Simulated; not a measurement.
# I(V) of V(100) / 3 layers LiH / V(100), part 2 of 2

Wanted: I(V), the biased transmission and the potential profile of V(100) / 3 layers LiH / V(100).

unnamed code; plane-wave DFT, PBE+D3(BJ), PAW files; relaxation of a short slab with its lowest layers held; PAW set soft_1 (the session's first sound run).

So far. Step 2 (Relaxing the junction's middle): The largest force component on a free atom ends at 0.024 eV/Å, under the tolerance of 0.03, after 7 steps.

**3. The bias sweep**

Bulk layers are now laid under and over the relaxed middle, so that the leads repeat exactly. The density is solved on a 6×6 mesh with one point along the slab's normal, since vacuum closes the cell; the transmission takes a finer 18×18 mesh, because tunnelling weighs small parts of the zone. The current is taken at 300 K, and the energy step of 0.036 eV resolves that Fermi function; the density is filled with the wider smearing of 0.1 eV, which the coarser mesh needs. The outer part of each lead acts as a reservoir.

This step: plane-wave DFT, PBE, PAW files; density and current solved under bias between two reservoirs (Landauer), middle relaxed in a short slab, bulk layers laid on; PAW set soft_1.

System of this step: V(100) / 3 layers LiH / V(100). The cell holds 37 atoms: 31 V, 3 H and 3 Li. Its edges and angles: a = 3.026 Å, b = 3.026 Å, c = 64.884 Å, α = 90.0°, β = 90.0°, γ = 90.0°. It derives from LiH and V. Regions: left lead, 16 atoms (16 V); barrier, 6 atoms (3 H and 3 Li); right lead, 15 atoms (15 V). Vacuum lies along c.

Input file input.yaml:

```yaml
crystal:
  lattice:
    - [3.026, 0.0, 0.0]
    - [0.0, 3.026, 0.0]
    - [0.0, 0.0, 64.8842233972]
  atoms:
    - { symbol: V, position: [0.5, 0.5, 0.1078844692] }
    - { symbol: V, position: [0.0, 0.0, 0.1312029266] }
    - { symbol: V, position: [0.5, 0.5, 0.154521384] }
    - { symbol: V, position: [0.0, 0.0, 0.1778398414] }
    - { symbol: V, position: [0.5, 0.5, 0.2011582988] }
    - { symbol: V, position: [0.0, 0.0, 0.2244767562] }
    - { symbol: V, position: [0.5, 0.5, 0.2477952137] }
    - { symbol: V, position: [0.0, 0.0, 0.2711136711] }
    - { symbol: V, position: [0.5, 0.5, 0.2944321285] }
    - { symbol: V, position: [0.0, 0.0, 0.3177505859] }
    - { symbol: V, position: [0.5, 0.5, 0.3410690433] }
    - { symbol: V, position: [0.0, 0.0, 0.3643875007] }
    - { symbol: V, position: [0.5, 0.5, 0.3877059581] }
    - { symbol: V, position: [0.0, 0.0, 0.4110244155] }
    - { symbol: V, position: [0.5, 0.5, 0.433546724] }
    - { symbol: V, position: [0.0, 0.0, 0.4535994419] }
    - { symbol: H, position: [0.0, 0.0, 0.4824919598] }
    - { symbol: Li, position: [0.5, 0.5, 0.482636579] }
    - { symbol: H, position: [0.5, 0.5, 0.5113011818] }
    - { symbol: Li, position: [0.0, 0.0, 0.5113066899] }
    - { symbol: H, position: [0.0, 0.0, 0.5401255811] }
    - { symbol: Li, position: [0.5, 0.5, 0.53996961] }
    - { symbol: V, position: [0.0, 0.0, 0.5689967411] }
    - { symbol: V, position: [0.5, 0.5, 0.5889755845] }
    - { symbol: V, position: [0.0, 0.0, 0.6122940419] }
    - { symbol: V, position: [0.5, 0.5, 0.6356124993] }
    - { symbol: V, position: [0.0, 0.0, 0.6589309567] }
    - { symbol: V, position: [0.5, 0.5, 0.6822494141] }
    - { symbol: V, position: [0.0, 0.0, 0.7055678715] }
    - { symbol: V, position: [0.5, 0.5, 0.7288863289] }
    - { symbol: V, position: [0.0, 0.0, 0.7522047863] }
    - { symbol: V, position: [0.5, 0.5, 0.7755232438] }
    - { symbol: V, position: [0.0, 0.0, 0.7988417012] }
    - { symbol: V, position: [0.5, 0.5, 0.8221601586] }
    - { symbol: V, position: [0.0, 0.0, 0.845478616] }
    - { symbol: V, position: [0.5, 0.5, 0.8687970734] }
    - { symbol: V, position: [0.0, 0.0, 0.8921155308] }
kpoints:
  mp_grid: { grid: [6, 6, 1] }
hamiltonian:
  xc: pbe
  pseudopotentials: { kind: paw, paw: { folder: soft_1 } }
scf:
  occupations: { method: fermi_dirac, width: 0.1 }
  max_iter: 80
output:
  current_voltage:
    leads: [[5, 7], [30, 32]]
    bias: [0.25, 0.5, 1.0]
    kmesh: [18, 18]
    de: 0.036
    electrode_ends: [15, 22]
  write_potential: true
  write_density: true
  volumetric_format: npy
  elf: true
```

Started as:

```console
dft run input.yaml --threads 4 --pin off --max-ram 15360MiB --backend cpu --events-out ev --progress --plain --runs-dir out
```

Numbers of over 12 decimals in the logs are rounded to 6 here.

What it wrote:

```text
[...]
Crystal: 37 atoms, lattice volume = 594.124 Å³
Basis set: ecut = 420 eV, 11457 PW (Γ)
Bands: 249, of which v1, the nominal top of the filled ones, is band 208 counted from 1 (207 counted from 0)
Symmetry: 8 space group operations
[...]
k-points: 10 of 36
[...]
SCF iter   1: F=—  HF=-90964.505683 eV  |F-HF|=—  |Δ(HF+E_count)|=         —  Δρ=9.73e-2  dr2=1.61e3  ethr=3.10e-3  ⟨swp⟩=9.2  Hψ=10559  notcnv=0
[...]
SCF iter  16: F=-90945.025588 eV  HF=-90945.025588 eV  |F-HF|=5.21e-8  |Δ(HF+E_count)|=   2.41e-7  Δρ=2.02e-6  dr2=8.23e-8  ethr=2.41e-11  ⟨swp⟩=31.6  Hψ=15250  notcnv=0
SCF 1 converged in 16 iterations: F = -90945.025588 eV  dr2 = 8.23e-8
[...]
bias +0 V, iteration  1: dr2 3.11e-1 eV, mean Fermi level 11.1776 eV
bias +0 V, iteration  2: dr2 3.78e-3 eV, mean Fermi level 11.1785 eV
bias +0 V, iteration  3: dr2 1.09e-3 eV, mean Fermi level 11.1768 eV
bias +0 V, iteration  4: dr2 1.65e-4 eV, mean Fermi level 11.1776 eV
bias +0 V, iteration  5: dr2 2.41e-5 eV, mean Fermi level 11.1779 eV
bias +0 V, iteration  6: dr2 4.19e-6 eV, mean Fermi level 11.1779 eV
bias +0 V, iteration  7: dr2 1.15e-7 eV, mean Fermi level 11.1780 eV
bias +0 V, iteration  8: dr2 1.51e-8 eV, mean Fermi level 11.1780 eV
bias +0.25 V, iteration  1: dr2 8.44e2 eV, mean Fermi level 11.1804 eV
bias +0.25 V, iteration  2: dr2 1.46e2 eV, mean Fermi level 11.1757 eV
bias +0.25 V, iteration  3: dr2 5.48e-1 eV, mean Fermi level 11.1754 eV
bias +0.25 V, iteration  4: dr2 1.05e-2 eV, mean Fermi level 11.1766 eV
bias +0.25 V, iteration  5: dr2 5.44e-4 eV, mean Fermi level 11.1761 eV
bias +0.25 V, iteration  6: dr2 6.72e-5 eV, mean Fermi level 11.1760 eV
bias +0.25 V, iteration  7: dr2 7.02e-6 eV, mean Fermi level 11.1760 eV
bias +0.25 V, iteration  8: dr2 6.59e-7 eV, mean Fermi level 11.1760 eV
bias +0.25 V, iteration  9: dr2 1.81e-7 eV, mean Fermi level 11.1760 eV
bias +0.25 V, iteration 10: dr2 4.32e-8 eV, mean Fermi level 11.1760 eV
bias +0.5 V, iteration  1: dr2 5.22e-3 eV, mean Fermi level 11.1739 eV
bias +0.5 V, iteration  2: dr2 9.77e-5 eV, mean Fermi level 11.1733 eV
bias +0.5 V, iteration  3: dr2 2.29e-5 eV, mean Fermi level 11.1731 eV
bias +0.5 V, iteration  4: dr2 1.80e-6 eV, mean Fermi level 11.1731 eV
bias +0.5 V, iteration  5: dr2 4.93e-7 eV, mean Fermi level 11.1731 eV
bias +0.5 V, iteration  6: dr2 4.87e-8 eV, mean Fermi level 11.1731 eV
bias +1 V, iteration  1: dr2 4.81e-2 eV, mean Fermi level 11.1676 eV
bias +1 V, iteration  2: dr2 2.42e-3 eV, mean Fermi level 11.1659 eV
bias +1 V, iteration  3: dr2 2.73e-3 eV, mean Fermi level 11.1658 eV
bias +1 V, iteration  4: dr2 1.29e-4 eV, mean Fermi level 11.1658 eV
bias +1 V, iteration  5: dr2 2.42e-5 eV, mean Fermi level 11.1657 eV
bias +1 V, iteration  6: dr2 1.03e-5 eV, mean Fermi level 11.1657 eV
bias +1 V, iteration  7: dr2 2.67e-6 eV, mean Fermi level 11.1657 eV
bias +1 V, iteration  8: dr2 8.50e-7 eV, mean Fermi level 11.1657 eV
bias +1 V, iteration  9: dr2 1.29e-7 eV, mean Fermi level 11.1657 eV
bias +1 V, iteration 10: dr2 1.13e-9 eV, mean Fermi level 11.1657 eV
transmission: 194 of 1870 steps passed
transmission: 374 of 1870 steps passed
[...]
transmission: 1870 of 1870 steps passed
[...]
SCF converged after 16 iterations
Free energy (F): -90945.025588 eV
[...]
Internal energy: -90943.261921 eV  (E = F + TS)
E sigma→0 (E₀):  -90944.143754 eV
Entropy (-TS):   -1.763667 eV (-47.667 meV/atom)
Fermi energy:    11.173428 eV
[...]
--- Band table (eV; the first three rows and the last of 10) ---
  k-point 0: bands = [... 204 lower, 11.5883, 11.5921, 11.6293, 11.6293, 11.6461, 11.6461, 11.6682, 11.6729, ... 37 higher]
  k-point 1: bands = [... 204 lower, 11.4117, 11.4238, 11.4510, 11.5038, 11.5078, 11.5269, 11.5471, 11.6269, ... 37 higher]
  k-point 2: bands = [... 204 lower, 11.2849, 11.2961, 11.3656, 11.3872, 11.3965, 11.4126, 11.4137, 11.4397, ... 37 higher]
  k-point 9: bands = [... 204 lower, 10.8708, 10.9800, 10.9800, 11.2748, 11.2748, 11.3826, 11.3826, 11.6711, ... 37 higher]
--- Current–voltage curve ---
  leads      : [5, 7] from 7.00 to 26.67 and [30, 32] from 38.22 to 57.88 Å, reservoirs outside 19.52 and 45.37
  electrodes : end at 29.43 and 36.92 Å
  density    : 498 bands, filled at a thermal energy of 1.000e-1 eV; current at 300 K
  bias (V)   current (A)   every other point   every other energy   edges, levels   drop (V)   electrons moved   misfit (meV)   iterations
        +0      0.0000e0            0.0000e0             0.0000e0        0.0000e0     +0.000            0.00e0           34.2   8
     +0.25     2.1894e-7           2.2439e-7            2.2706e-7       9.6141e-8     +0.248           3.35e-3           34.4   10
      +0.5     4.5420e-7           4.7568e-7            4.5344e-7       7.2400e-8     +0.497           6.90e-3           34.5   6
        +1     8.2493e-7           1.0464e-6            8.2265e-7       1.1583e-7     +0.995           1.40e-2           34.3   10
  At 0 V the conductance is 1.0854e-6 S, 1.1853e13 S/m².
```

Run time: 37 min. Hardware: 4 threads of Arm Neoverse V1, shared host; peak memory 7.2 GiB.

Numbers from this step:

```yaml
free_energy: -90945.0256 eV
energy_at_zero_smearing: -90944.1438 eV
fermi_energy: 11.17 eV
conductance_at_0_v: 1.19e13 S/m²
conductance_at_0_v_per_cell: 0.01401 G₀
current_at_0p25_v: 2.19e-7 A
voltage_drop_at_0p25_v: 0.2484 V
current_at_0p5_v: 4.54e-7 A
voltage_drop_at_0p5_v: 0.4967 V
current_at_1_v: 8.25e-7 A
voltage_drop_at_1_v: 0.9945 V
cell_area: 9.157 Å²
i_v_at_the_lowest_positive_bias_per_cell: 0.01130 G₀
```

Cell area 9.157 Å². The current through one cell, I by bias:

```csv
bias (V),"current through one cell, I (μA)"
0.000,0
0.250,0.219
0.500,0.454
1.000,0.825
```

Curves for up to five of the biases; the window between the two Fermi levels is ±V/2. Transmission per spin, zone mean against energy, zero at the mean Fermi level; read off at these points:

```csv
energy (eV),0 V,0.25 V,0.5 V,1 V
-0.792,-,-,-,0.00184
-0.684,-,-,-,0.00187
-0.576,-,-,-,0.00159
-0.468,-,-,0.00435,0.00519
-0.324,-,0.00447,0.00418,0.00463
-0.216,0.0100,0.00683,0.00531,0.00395
-0.144,0.0269,0.00732,0.0170,0.00492
-0.108,0.0144,0.00866,0.00968,0.00582
0.000,0.0119,0.0116,0.0126,0.00760
0.036,0.0243,0.0114,0.0110,0.00802
0.108,0.0372,0.0123,0.0132,0.0126
0.144,0.0498,0.0137,0.0139,0.0109
0.216,0.0284,0.0189,0.0191,0.0135
0.252,0.0572,0.0205,0.0247,0.0167
0.324,-,0.0306,0.0288,0.0168
0.468,-,-,0.0344,0.0221
0.576,-,-,-,0.0220
0.684,-,-,-,0.0226
0.792,-,-,-,0.00472
```

Table of open channels of the leads at 0 V, zone mean by energy, zero at the Fermi level:

```csv
energy (eV),channels left,channels right
-0.288,2.77,2.80
-0.252,2.94,2.98
-0.216,2.95,2.92
-0.180,2.82,2.82
-0.144,2.79,2.80
-0.108,2.77,2.75
-0.072,2.61,2.61
-0.036,2.50,2.50
0.000,2.44,2.44
0.036,2.39,2.42
0.072,2.33,2.33
0.108,2.19,2.22
0.144,2.10,2.10
0.180,2.05,2.05
0.216,1.98,2.01
0.252,1.84,1.84
0.288,1.71,1.71
```

The Hartree potential energy less that at 0 V, planar mean by z:

```csv
z (Å),0.25 V (eV),0.5 V (eV),1 V (eV)
0,-0.00199,-0.00442,-0.00944
2,0.0506,0.101,0.201
4,0.101,0.202,0.403
6,0.126,0.251,0.500
8,0.123,0.245,0.487
10,0.123,0.245,0.488
12,0.123,0.245,0.487
14,0.123,0.245,0.487
16,0.123,0.244,0.486
18,0.122,0.243,0.484
20,0.122,0.243,0.485
22,0.122,0.242,0.485
24,0.122,0.243,0.486
26,0.122,0.243,0.485
28,0.121,0.240,0.483
30,0.121,0.247,0.500
32,0.0503,0.115,0.256
34,-0.0519,-0.0936,-0.162
36,-0.121,-0.246,-0.496
38,-0.126,-0.252,-0.509
40,-0.126,-0.253,-0.510
42,-0.126,-0.254,-0.511
44,-0.126,-0.254,-0.509
46,-0.126,-0.254,-0.510
48,-0.127,-0.254,-0.511
50,-0.127,-0.254,-0.511
52,-0.127,-0.255,-0.512
54,-0.127,-0.255,-0.512
56,-0.127,-0.255,-0.512
58,-0.127,-0.255,-0.512
60,-0.123,-0.247,-0.496
62,-0.0776,-0.156,-0.313
64,-0.0253,-0.0510,-0.103
```

Valence density in the ca plane at fractional y = 0.000, with atoms of V and H and Li within 0.2 Å of it. It is the smooth field of the valence electrons, not physical close to the nuclei.

Values in units of 1e0 e/Å³, 5 rows by 16 columns, each cell a mean:
```
6.4 0.9 0.4 6.3 1.1 1.1 6.4 0.5 0.5 0.6 1.4 0.4 0.5 4.8 2.8 0.4
0.5 0.3 0.2 0.5 0.3 0.3 0.5 0.1 0.1 0.1 0.1 0.1 0.1 0.4 0.4 0.3
0.2 0.2 0.2 0.2 0.2 0.3 0.2 0.1 0.1 0.0 0.1 0.1 0.1 0.2 0.3 0.2
1.2 0.4 0.3 1.2 0.4 0.4 1.2 0.2 0.2 0.1 0.1 0.1 0.2 0.9 0.7 0.3
9.5 1.3 0.5 9.3 1.5 1.5 9.4 0.7 0.8 1.1 2.7 0.5 0.7 7.0 4.1 0.4
```
Columns run along c (16.0 Å, from fractional 0.36 to 0.61 of the cell), rows up along a (3.0 Å). Atoms in or near the plane, at fractional coordinates: V at (0.36, 0.00), V at (0.41, 0.00), V at (0.45, 0.00), H at (0.48, 0.00), Li at (0.51, 0.00), H at (0.54, 0.00), V at (0.57, 0.00).

Electrostatic potential energy in the ca plane at fractional y = 0.000, with atoms of V and H and Li within 0.2 Å of it. With pseudopotentials it is smooth inside the atoms' cores, unlike the true potential.

Ten even steps from '0' (-30 eV) to '9' (13 eV), each cell a mean:
```
00028996000169830002784698512699558610005996
31269998411589972126999999867899999851148998
87899999888999998789999999999999999988789999
99999999999999999999999999999999999999999999
99999999999999999999999999999999999999999999
64589999755799986458999999988999999975469999
00048997200279950004897899744799889730016997
00017995000069820002771488401588227600004895
```
Columns run along c (16.0 Å, from fractional 0.36 to 0.61 of the cell; values clipped at the 3rd and 97th percentile), rows up along a (3.0 Å). Atoms in or near the plane, at fractional coordinates: V at (0.36, 0.00), V at (0.41, 0.00), V at (0.45, 0.00), H at (0.48, 0.00), Li at (0.51, 0.00), H at (0.54, 0.00), V at (0.57, 0.00).

ELF in the ca plane at fractional y = 0.000, with atoms of V and H and Li within 0.2 Å of it. It is the smooth field of the valence electrons, not physical close to the nuclei.

Ten even steps from '0' (0.20 × 1e-1) to '9' (9.98 × 1e-1), each cell a mean:
```
67631321566513226763289992186049997246752231
34322441244224423431169971000038995124422441
11124443211235532111135420000013542111124543
43454445433444455432211100000000112233455444
22244444322344443222222210000001222222345444
12113542122135422210147741000015774112223542
56521431466324325652289982042039996136642331
66641322577512236664299992298149997256762222
```
Columns run along c (16.0 Å, from fractional 0.36 to 0.61 of the cell), rows up along a (3.0 Å). Atoms in or near the plane, at fractional coordinates: V at (0.36, 0.00), V at (0.41, 0.00), V at (0.45, 0.00), H at (0.48, 0.00), Li at (0.51, 0.00), H at (0.54, 0.00), V at (0.57, 0.00).

The biased cycles converged, and the potential of a lead differs from one period to the next by at most 34 meV, within some hundredths of an eV as wanted.

By hand: at 1 V the transmission averages 0.0102 per spin between −V/2 and V/2, so I ≈ G0 T V = 7.748×10⁻⁵ S × 0.0102 × 1 V = 7.9e-7 A, against 8.2e-7 A from the program's sum.

**4. Differences of the sweep**

This step: plane-wave DFT, PBE, PAW files; density and current solved under bias between two reservoirs (Landauer), differences of the sweep; PAW set soft_1.

The dI/dV by differences by bias:

```csv
bias (V),dI/dV by differences (G0 a cell)
0.125,0.0113
0.375,0.0121
0.750,0.00957
```

**5. Results**

```
conductance at 0 V        : 1.2e13 S/m²
current density at 0.25 V : 2.39e12 A/m²
current density at 0.5 V  : 4.96e12 A/m²
current density at 1 V    : 9.01e12 A/m²
voltage drop at 1 V       : 0.995 V
```

The junction passes 9.0e12 A/m² at 1 V and has a conductance of 1.2e13 S/m² at 0 V. With 0.014 G0 per surface cell the junction is in the tunnelling regime. 99.5 % of the bias falls between the cuts in the two leads at 1 V, the rest at the reservoirs. I/V changes by a factor of 0.94 from 0.25 to 1 V: the curve is close to linear between these voltages. The program's estimate of what unresolved edges and levels may hide is 0.44 times the current at worst; it passes a fifth at 0.25 V, so those currents, and ratios taken from them, are uncertain by as much. On every other k-point the current differs by up to 27 % (at 1 V), so the mesh isn't converged. A semilocal functional makes the barrier's gap too small, which is expected to leave the current too high. The LiH is strained by 4.8 % in plane.

[Logs are printed without paths, hosts, clocks, repeated set-up lines and the standing remarks that a program may print on its own settings, such as how far it seeks lower states.]

[Hosts, paths, dates, database ids (printed as entryN), source tags and the programs' standing remarks are cut or masked in the printed files.]
